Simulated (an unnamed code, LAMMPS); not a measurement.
# A vacancy of O at several sites of glassy 74SiO2-15ZnO-11Na2O (mol %) (77 atoms), part 3 of 4

Aim: make a vacancy of O at several sites of glassy 74SiO2-15ZnO-11Na2O (mol %) (77 atoms), relax each, and compare their energies.

unnamed code; Kohn-Sham DFT, PBE, PAW (set soft_2), plane waves.

The cell: 20 Si, 4 Zn, 6 Na and 47 O. The quench rate of 50 K/ps is many orders above laboratory rates. The starting topology of bonds comes from the classical model. Only the Γ point is sampled, in a cell whose shortest periodic width is 10 Å.

So far. Step 2 (Single point at the start): The r.m.s. force at the start is 0.80 eV/Å. Step 3 (Relaxation): The relaxation converged after 11 steps, 3.42 eV below its start, with a largest force component of 0.048 eV/Å.

### 5. Vacancy of O, site O48

The site has 2 bonded neighbours (Si2) at 1.61 Å on average, by cutoffs that count no bonds between two metal atoms or like ions. The change is made in the relaxed cell and the atoms are relaxed again, with spin allowed.

Input file input.yaml:

```yaml
crystal:
  lattice:
    - [10.16074, 0.0, 0.0]
    - [0.0, 10.16074, 0.0]
    - [0.0, 0.0, 10.16074]
  atoms:
    [... atom lines 1 to 44 left out ...]
    - { symbol: O, position: [0.97483, 0.72105, 0.34721] }
    - { symbol: O, position: [0.80228, 0.67203, 0.1491] }
    - { symbol: O, position: [0.86324, 0.43631, 0.04667] }
    - { symbol: O, position: [0.77315, 0.63127, 0.90017] }
    - { symbol: O, position: [0.71378, 0.34621, 0.23832] }
    - { symbol: O, position: [0.4106, 0.66299, 0.57082] }
    - { symbol: O, position: [0.92273, 0.80642, 0.75967] }
    [... atom lines 52 to 76 left out ...]
magnetization:
  spin_polarized: true
kpoints:
  mp_grid: { grid: [1, 1, 1] }
hamiltonian:
  xc: pbe
scf:
  occupations: { method: fermi_dirac, width: 0.025 }
  lower_state_search: "off"
output:
  forces: true
  eigenvalues: true
relax:
  f_tol: 0.05
  max_steps: 90
```

Launch:

```console
$ dft run input.yaml --threads 4 --pin off --max-ram 8192MiB --backend cpu --events-out ev --progress --plain --runs-dir out
```

Numbers of over 12 decimals in the logs are rounded to 6 here.

Log:

```text
[...]
Crystal: 76 atoms, lattice volume = 1049.001 Å³
Basis set: ecut = 420 eV, 20377 PW (Γ), exchange–correlation on 144×144×144 points (8 copies of the dense FFT grid, shifted against one another)
Bands: 306, of which v1, the nominal top of the filled ones, is band 229 counted from 1 (228 counted from 0)
Symmetry: 1 space group operations
[...]
k-points: 1
[...]
Starting moments: Σ|m| = 1.2 μB on 2 of 76 sites
[...]
SCF iter   1: F=—  HF=-61121.125886 eV  |F-HF|=—  |Δ(HF+E_count)|=         —  Δρ=5.46e-2 (↑5.45e-2 ↓5.46e-2)  dr2=1.21e2  dr2_m=6.21e-2  M=0.000 μB ∫|m|=0.263 μB  β_m=0.30  ethr=3.10e-3  ⟨swp⟩=6.0  Hψ=2647  notcnv=0  defer=36
[...]
spin=Collinear: Resta preconditioning applied to the charge; magnetization (m = ρ↑ − ρ↓) channel mixes plain (no charge-response kernel on spin).
SCF iter   2: F=—  HF=-61092.396967 eV  |F-HF|=—  |Δ(HF+E_count)|=    2.87e1  Δρ=2.81e-2 (↑2.80e-2 ↓2.81e-2)  dr2=3.57e1  dr2_m=3.30e-2  M=0.000 μB ∫|m|=0.193 μB  β_m=0.30  ethr=3.10e-3  ⟨swp⟩=3.0  Hψ=1174  notcnv=0  defer=141
SCF iter   3: F=—  HF=-61082.913143 eV  |F-HF|=—  |Δ(HF+E_count)|=    9.48e0  Δρ=1.39e-2 (↑1.39e-2 ↓1.39e-2)  dr2=6.16e0  dr2_m=1.65e-2  M=0.000 μB ∫|m|=0.152 μB  β_m=0.30  ethr=3.10e-3  ⟨swp⟩=3.0  Hψ=1171  notcnv=0  defer=140
[...]
SCF iter   7: F=—  HF=-61081.428756 eV  |F-HF|=—  |Δ(HF+E_count)|=   1.36e-2  Δρ=6.05e-4 (↑6.05e-4 ↓6.04e-4)  dr2=6.35e-3  dr2_m=1.36e-3  M=0.000 μB ∫|m|=0.056 μB  β_m=0.30  ethr=1.04e-5  ⟨swp⟩=2.5  Hψ=941  notcnv=0  defer=136
[...]
spin-set hold released at iteration 7 (site moments contracting): the magnetisation degrees of freedom join the quasi-Newton model from the next iteration; the mixer history was flushed
SCF iter   8: F=—  HF=-61081.431713 eV  |F-HF|=—  |Δ(HF+E_count)|=   2.96e-3  Δρ=4.40e-4 (↑4.40e-4 ↓4.35e-4)  dr2=3.56e-3  dr2_m=7.73e-4  M=0.000 μB ∫|m|=0.043 μB  β_m=0.64  ethr=1.39e-6  ⟨swp⟩=2.0  Hψ=719  notcnv=0  defer=136
[...]
SCF iter  12: F=-61081.437791 eV  HF=-61081.437793 eV  |F-HF|=1.26e-6  |Δ(HF+E_count)|=   3.45e-6  Δρ=1.12e-5 (↑1.10e-5 ↓1.12e-5)  dr2=3.94e-6  dr2_m=5.32e-8  M=0.000 μB ∫|m|=0.000 μB  ethr=3.19e-9  ⟨swp⟩=3.0  Hψ=1823  notcnv=0
WARN: the starting moments were not kept: the SCF closed with an absolute magnetisation of 2.6e-4 μB, where they sum to 1.2 μB in size (2 sites). That is at most 0.1 of that sum. Measured as dr2_m measures the in/out step, that magnetisation stands 3.0e-9 eV from none, [...]
SCF 1 converged in 12 iterations: F = -61081.437791 eV  dr2 = 3.94e-6
[...]
relax step   1: F+E_penalty+E_count = -61081.43779134 eV  Δ(F+E_penalty+E_count) = +0.000e0 eV  max|allowed force component| = 2.444e0 eV/Å  Δτ_max = 0.0000 Å  (12 SCF iters, dr2 threshold 6.25e-5 eV, accepted)
[... from here on, the SCF cycles and remarks between the steps are left out ...]
relax step   2: F+E_penalty+E_count = -61082.25901766 eV  Δ(F+E_penalty+E_count) = -8.212e-1 eV  max|allowed force component| = 1.127e0 eV/Å  Δτ_max = 0.1947 Å  (6 SCF iters, dr2 threshold 1.00e-4 eV, accepted)
relax step   3: F+E_penalty+E_count = -61082.62639620 eV  Δ(F+E_penalty+E_count) = -3.674e-1 eV  max|allowed force component| = 4.437e-1 eV/Å  Δτ_max = 0.1946 Å  (6 SCF iters, dr2 threshold 7.94e-5 eV, accepted)
relax step   4: F+E_penalty+E_count = -61082.73854773 eV  Δ(F+E_penalty+E_count) = -1.122e-1 eV  max|allowed force component| = 4.786e-1 eV/Å  Δτ_max = 0.2000 Å  (7 SCF iters, dr2 threshold 3.05e-5 eV, accepted)
relax step   5: F+E_penalty+E_count = -61082.78963548 eV  Δ(F+E_penalty+E_count) = -5.109e-2 eV  max|allowed force component| = 2.715e-1 eV/Å  Δτ_max = 0.0432 Å  (6 SCF iters, dr2 threshold 3.55e-5 eV, accepted)
relax step   6: F+E_penalty+E_count = -61082.77946190 eV  Δ(F+E_penalty+E_count) = +1.017e-2 eV  max|allowed force component| = 3.719e-1 eV/Å  Δτ_max = 0.2000 Å  (7 SCF iters, dr2 threshold 2.37e-5 eV, rejected (line search))
relax step   7: F+E_penalty+E_count = -61082.84606109 eV  Δ(F+E_penalty+E_count) = -5.643e-2 eV  max|allowed force component| = 1.054e-1 eV/Å  Δτ_max = 0.0953 Å  (10 SCF iters, accepted)
relax step   8: F+E_penalty+E_count = -61082.85727115 eV  Δ(F+E_penalty+E_count) = -1.121e-2 eV  max|allowed force component| = 7.843e-2 eV/Å  Δτ_max = 0.0635 Å  (9 SCF iters, accepted)
relax step   9: F+E_penalty+E_count = -61082.81449625 eV  Δ(F+E_penalty+E_count) = +4.277e-2 eV  max|allowed force component| = 3.266e-1 eV/Å  Δτ_max = 0.1500 Å  (11 SCF iters, rejected (line search))
relax step  10: F+E_penalty+E_count = -61082.87138340 eV  Δ(F+E_penalty+E_count) = -1.411e-2 eV  max|allowed force component| = 6.320e-2 eV/Å  Δτ_max = 0.0731 Å  (10 SCF iters, accepted)
relax step  11: F+E_penalty+E_count = -61082.87502767 eV  Δ(F+E_penalty+E_count) = -3.644e-3 eV  max|allowed force component| = 8.511e-2 eV/Å  Δτ_max = 0.0400 Å  (8 SCF iters, accepted)
relax step  12: F+E_penalty+E_count = -61082.88023782 eV  Δ(F+E_penalty+E_count) = -5.210e-3 eV  max|allowed force component| = 9.272e-2 eV/Å  Δτ_max = 0.0272 Å  (6 SCF iters, dr2 threshold 4.70e-6 eV, accepted)
relax step  13: F+E_penalty+E_count = -61082.89312242 eV  Δ(F+E_penalty+E_count) = -1.288e-2 eV  max|allowed force component| = 1.414e-1 eV/Å  Δτ_max = 0.1378 Å  (8 SCF iters, dr2 threshold 8.60e-6 eV, accepted)
relax step  14: F+E_penalty+E_count = -61082.90028980 eV  Δ(F+E_penalty+E_count) = -7.167e-3 eV  max|allowed force component| = 1.269e-1 eV/Å  Δτ_max = 0.0202 Å  (5 SCF iters, dr2 threshold 2.00e-5 eV, accepted)
relax step  15: F+E_penalty+E_count = -61082.92651183 eV  Δ(F+E_penalty+E_count) = -2.622e-2 eV  max|allowed force component| = 2.012e-1 eV/Å  Δτ_max = 0.2000 Å  (8 SCF iters, dr2 threshold 1.30e-5 eV, accepted)
relax step  16: F+E_penalty+E_count = -61082.93825609 eV  Δ(F+E_penalty+E_count) = -1.174e-2 eV  max|allowed force component| = 1.328e-1 eV/Å  Δτ_max = 0.0299 Å  (5 SCF iters, dr2 threshold 3.26e-5 eV, accepted)
relax step  17: F+E_penalty+E_count = -61082.94433095 eV  Δ(F+E_penalty+E_count) = -6.075e-3 eV  max|allowed force component| = 9.010e-2 eV/Å  Δτ_max = 0.0276 Å  (6 SCF iters, dr2 threshold 7.68e-6 eV, accepted)
relax step  18: F+E_penalty+E_count = -61082.93013945 eV  Δ(F+E_penalty+E_count) = +1.419e-2 eV  max|allowed force component| = 1.839e-1 eV/Å  Δτ_max = 0.2000 Å  (9 SCF iters, dr2 threshold 3.54e-6 eV, rejected (line search))
relax step  19: F+E_penalty+E_count = -61082.95031374 eV  Δ(F+E_penalty+E_count) = -5.983e-3 eV  max|allowed force component| = 3.283e-2 eV/Å  Δτ_max = 0.0566 Å  (10 SCF iters, accepted)
relax step  20: F+E_penalty+E_count = -61082.93844035 eV  Δ(F+E_penalty+E_count) = +1.187e-2 eV  max|allowed force component| = 1.698e-1 eV/Å  Δτ_max = 0.0977 Å  (9 SCF iters, rejected (line search))
relax step  21: F+E_penalty+E_count = -61082.95132125 eV  Δ(F+E_penalty+E_count) = -1.008e-3 eV  max|allowed force component| = 1.820e-2 eV/Å  Δτ_max = 0.0140 Å  (9 SCF iters, accepted)
SCF converged after 9 iterations
Magnetization: 0.0000 μB (229.0000 up, 229.0000 down)
Absolute magnetization: 0.0000 μB (∫|ρ↑−ρ↓|, with the PAW one-centre terms)
[...]
Per-site moments (μB) at R_I (Å): [(5.705043146764018e-10, 0.665311), (5.044080446391519e-10, 0.656099), (-4.3141905730326025e-10, 0.669992), (-4.945263215499753e-10, 0.666453), (3.0885026515381914e-9, 0.659606), [...]
Free energy (F): -61082.951321 eV
[...]
Internal energy: -61082.951321 eV  (E = F + TS)
E sigma→0 (E₀):  -61082.951321 eV
Fermi energy:    5.070590 eV
[...]
Σ components = -61082.951321   (vs F -61082.951321, Δ=0.00e0)
--- Forces (eV/Å), atoms counted from 1 ---
  atom   1  Si    -0.00929615     0.00245604     0.00074766
  atom   2  Si     0.00129011    -0.00346665     0.00268856
  atom   3  Si    -0.00664665     0.00071102     0.00554212
  atom   4  Si     0.01374856     0.01491038    -0.01355599
[...]
atom  76  O     -0.00623052     0.00217122     0.00606109
  max |Σ_I F_I| component: 1.32e-4 eV/Å
--- Band table (eV) ---
[...]
--- Relaxed structure (21 steps of the walk, 17 accepted, 0 SCFs on fresh bases) ---
  F+E_penalty+E_count = -61082.95132125 eV   max|allowed force component| = 1.820e-2 eV/Å
  atoms:
    - { symbol: Si, position: [0.797631, 0.309203, 0.130759] }
    - { symbol: Si, position: [0.814625, 0.993143, 0.418343] }
    - { symbol: Si, position: [0.00525764, 0.212721, 0.709935] }
    - { symbol: Si, position: [0.339598, 0.572009, 0.086603] }
[...]
- { symbol: O, position: [0.453222, 0.175955, 0.319987] }
```

Wall time 5.9 min (4 threads of Arm Neoverse V2, shared host); peak memory 2 GiB.

The program notes that starting moments were not kept.

The relaxation converged after 21 steps, 1.51 eV below its start, with a largest force component of 0.018 eV/Å.

The surroundings of the place of the removed atom, after relaxation: 14 atoms, nearest first, with positions taken from that point. Atoms keep their numbers of the cell before the removal, where the removed atom was number 48.

| atom | x | y | z | distance (Å) | bonds |
| --- | --- | --- | --- | --- | --- |
| Si5 | -0.78 | 0.45 | -0.80 | 1.20 | 4 |
| Si4 | 0.88 | -0.71 | 0.45 | 1.22 | 4 |
| O73 | 1.68 | 0.47 | 1.40 | 2.24 | 4 |
| O68 | -2.23 | -0.16 | -0.30 | 2.25 | 2 |
| O69 | -0.91 | 2.06 | -0.51 | 2.31 | 2 |
| O62 | -0.36 | 0.29 | -2.34 | 2.38 | 2 |
| O32 | 2.10 | -1.16 | -0.68 | 2.50 | 3 |
| O60 | 0.63 | -1.95 | 1.46 | 2.51 | 4 |
| Si9 | 1.01 | 1.59 | 2.51 | 3.13 | 4 |
| Zn23 | -1.33 | -2.55 | 1.56 | 3.27 | 4 |
| O76 | 0.41 | 2.84 | 1.61 | 3.29 | 3 |
| O59 | -1.32 | -3.07 | -0.23 | 3.35 | 2 |
| O36 | -0.22 | 0.81 | 3.29 | 3.39 | 2 |
| Si15 | -0.68 | 3.30 | 0.49 | 3.41 | 4 |

The column of bonds counts only the pairs O-Si within 2.08 Å, O-Na within 2.98 Å, O-Zn within 2.50 Å, Si-Si within 2.51 Å; other neighbours, such as metal atoms beside each other in a compound, aren't counted, and periodic images can show an atom twice.

The largest move is 0.75 Å, by O71.

### 6. Vacancy of O, site O77

The site has 5 bonded neighbours (Na3Zn2) at 2.19 Å on average. 

Input and log are left out; they have the form of those shown for this kind of step.

Wall time 3.5 min (4 threads of Arm Neoverse V2, shared host); peak memory 2 GiB.

The relaxation converged after 12 steps, 1.10 eV below its start, with a largest force component of 0.044 eV/Å.

The surroundings of the place of the removed atom, after relaxation: 10 atoms, nearest first, with positions taken from that point. Atoms keep their numbers of the cell before the removal, where the removed atom was number 77.

| atom | x | y | z | distance (Å) | bonds |
| --- | --- | --- | --- | --- | --- |
| Zn22 | 1.15 | 0.40 | 0.48 | 1.30 | 2 |
| Zn21 | -1.09 | 1.19 | 0.64 | 1.74 | 3 |
| Na25 | -0.06 | -0.26 | -2.34 | 2.35 | 3 |
| O70 | 2.16 | -1.10 | 1.07 | 2.65 | 3 |
| Na26 | -0.85 | -1.43 | 2.25 | 2.80 | 2 |
| Na27 | 1.32 | -2.28 | -0.95 | 2.80 | 4 |
| O50 | 2.36 | 1.36 | -0.78 | 2.83 | 3 |
| O57 | -2.91 | 0.25 | 0.05 | 2.92 | 3 |
| O63 | -0.09 | -3.00 | 0.72 | 3.09 | 4 |
| O60 | -1.32 | 2.69 | -0.86 | 3.11 | 4 |

The column of bonds counts only the pairs O-Si within 2.08 Å, O-Na within 2.77 Å, O-Zn within 2.38 Å; other neighbours, such as metal atoms beside each other in a compound, aren't counted, and periodic images can show an atom twice.

The largest move is 0.65 Å, by Na26.

### 7. Vacancy of O, site O62

The site has 2 bonded neighbours (ZnSi) at 1.72 Å on average. 

Input and log are left out; they have the form of those shown for this kind of step.

The job ended after 3.6 min (4 threads of Arm Neoverse V2, shared host; peak memory 2 GiB; 14 min of CPU time).

The relaxation converged after 13 steps, 0.855 eV below its start, with a largest force component of 0.032 eV/Å.

(Part 3 of 4 ends here.)

[Logs are printed without paths, hosts, clocks, repeated set-up lines and the standing remarks that a program may print on its own settings, such as how far it seeks lower states.]

[Hosts, paths, dates, database ids (printed as entryN), source tags and the programs' standing remarks are cut or masked in the printed files.]
